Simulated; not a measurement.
Entries from a set of simulations; values are calculated unless marked as measured. Some values are withheld and marked by numbers in brackets.

**The stack of blue phosphorene under Hf2CO2 MXene, shifted by two thirds of the diagonal between two gates**

The cell holds 7 atoms: 2 P, 2 O, 2 Hf and 1 C. Its edges and angles: a = 3.263 Å, b = 3.263 Å, c = 47.865 Å, α = 90.0°, β = 90.0°, γ = 120.0°. Regions: layer 1: blue phosphorene, 2 atoms (2 P); layer 2: Hf2CO2 MXene, 5 atoms (2 O, 2 Hf and 1 C). Vacuum lies along c.

```
method                                      : plane-wave DFT, PBE-D3(BJ), built-in PAW (and 1 further level or step)
program                                     : unnamed code
settings of one run                         : cutoff 420 eV, 66×66×1 k-mesh, Fermi-Dirac occupations, smearing width 0.05 eV, 2 layers, gates two, alike, added electrons 0, PAW set soft 2, distance from the layer to a gate 4 Å
cost                                        : 10 runs, 77 min in all on 4 threads of Arm Neoverse V1, shared host (the runs of this entry)
notes                                       : The program’s warnings: xc potential rough in thin density. Spin-orbit coupling is left out, which matters for the bands of elements this heavy. The MXene’s terminations sit over the metal atoms of its far layer; the site over carbon or nitrogen, which some compounds prefer, was not run.
gap with uncharged gates                    : 0.938 eV
gate voltage at 6×10¹³ holes per cm²        : [1]
gate voltage at 6×10¹³ electrons per cm²    : +2.27 V
total capacitance near 4×10¹³ holes per cm² : 4.66 µF/cm²
```

Q: Give the missing entries.

[1] gate voltage at 6×10¹³ holes per cm² (blue phosphorene under Hf2CO2 MXene, AC): -2.55 V. Putting 6×10¹³ holes per cm² on the layer takes -2.55 V on the gates; how far the Fermi level moves against the bands is taken for single layers without spin and with an even electron count alone.

[Logs are printed without paths, hosts, clocks, repeated set-up lines and the standing remarks that a program may print on its own settings, such as how far it seeks lower states.]

[Hosts, paths, dates, database ids (printed as entryN), source tags and the programs' standing remarks are cut or masked in the printed files.]

[Maps of the electrostatic potential energy from the program leave out the sawtooth potential of an applied field or a dipole correction, so their vacuum need not be flat; planar profiles and work functions include it.]
